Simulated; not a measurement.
Records of electronic-structure calculations.

```cif
data_titese
_symmetry_space_group_name_H-M 'P 1'
_symmetry_Int_Tables_number 1
_cell_length_a 3.5771
_cell_length_b 3.5771
_cell_length_c 32.8284
_cell_angle_alpha 90.000
_cell_angle_beta 90.000
_cell_angle_gamma 120.000
_cell_volume 363.77
loop_
_atom_site_label
_atom_site_type_symbol
_atom_site_fract_x
_atom_site_fract_y
_atom_site_fract_z
_atom_site_occupancy
Te1 Te 0.66667 0.33333 0.25892 1
Ti2 Ti 0.00000 0.00000 0.31577 1
Se3 Se 0.33333 0.66667 0.35991 1
Te4 Te 0.66667 0.33333 0.44985 1
Ti5 Ti 0.00000 0.00000 0.50617 1
Se6 Se 0.33333 0.66667 0.55039 1
Te7 Te 0.66667 0.33333 0.64023 1
Ti8 Ti 0.00000 0.00000 0.69674 1
Se9 Se 0.33333 0.66667 0.74108 1
_calc_subject 'Simulated STM of 1T-TiSeTe, 3 layers, AA'
_calc_method 'plane-wave DFT, PBE-D3(BJ), built-in PAW; Tersoff-Hamann images (and 3 further levels or steps)'
_calc_program 'unnamed code'
_calc_settings_of_one_run 'cutoff 420 eV, 18×18×1 k-mesh, Fermi-Dirac occupations, smearing width 0.05 eV, surface 1T-TiSeTe, 3 layers, AA, biases (-1, -1.5, -2.5, 1, 1.5, 2.5) V, heights (2.5, 4) Å'
_calc_cost '6 runs, 22 min in all on 4 threads of Arm Neoverse N1, shared host (the runs of this entry)'
_calc_notes 'The program’s warnings: xc potential rough in thin density. The main runs have no spin polarisation; a magnetic state could lie lower and would change these results. Spin-orbit coupling is left out, which matters for the bands of elements this heavy.'
_calc_work_function '5.01 eV'
_calc_filled_states_sample_bias_minus_1_v_setpoint_the_mean_density_at_2p5_a 'corrugation 0.73 Å, highest over Se'
_calc_filled_states_sample_bias_minus_1_v_setpoint_the_mean_density_at_4_a 'corrugation 0.21 Å, highest over Se'
_calc_filled_states_sample_bias_minus_1p5_v_setpoint_the_mean_density_at_2p5_a 'corrugation 0.80 Å, highest over Se'
_calc_filled_states_sample_bias_minus_1p5_v_setpoint_the_mean_density_at_4_a 'corrugation 0.22 Å, highest over Se'
_calc_filled_states_sample_bias_minus_2p5_v_setpoint_the_mean_density_at_2p5_a 'corrugation 0.87 Å, highest over Se'
_calc_filled_states_sample_bias_minus_2p5_v_setpoint_the_mean_density_at_4_a 'corrugation 0.30 Å, highest over Se'
_calc_empty_states_sample_bias_plus_1_v_setpoint_the_mean_density_at_2p5_a 'corrugation 1.0 Å, highest over Se'
_calc_empty_states_sample_bias_plus_1_v_setpoint_the_mean_density_at_4_a 'corrugation 0.23 Å, highest over Se'
_calc_empty_states_sample_bias_plus_1p5_v_setpoint_the_mean_density_at_2p5_a 'corrugation 0.78 Å, highest over Se'
_calc_empty_states_sample_bias_plus_1p5_v_setpoint_the_mean_density_at_4_a 'corrugation 0.16 Å, highest over Se'
_calc_empty_states_sample_bias_plus_2p5_v_setpoint_the_mean_density_at_2p5_a 'corrugation 0.54 Å, highest over Se'
_calc_empty_states_sample_bias_plus_2p5_v_setpoint_the_mean_density_at_4_a 'corrugation 0.11 Å, highest over Se'
```

[Logs are printed without paths, hosts, clocks, repeated set-up lines and the standing remarks that a program may print on its own settings, such as how far it seeks lower states.]

[Hosts, paths, dates, database ids (printed as entryN), source tags and the programs' standing remarks are cut or masked in the printed files.]
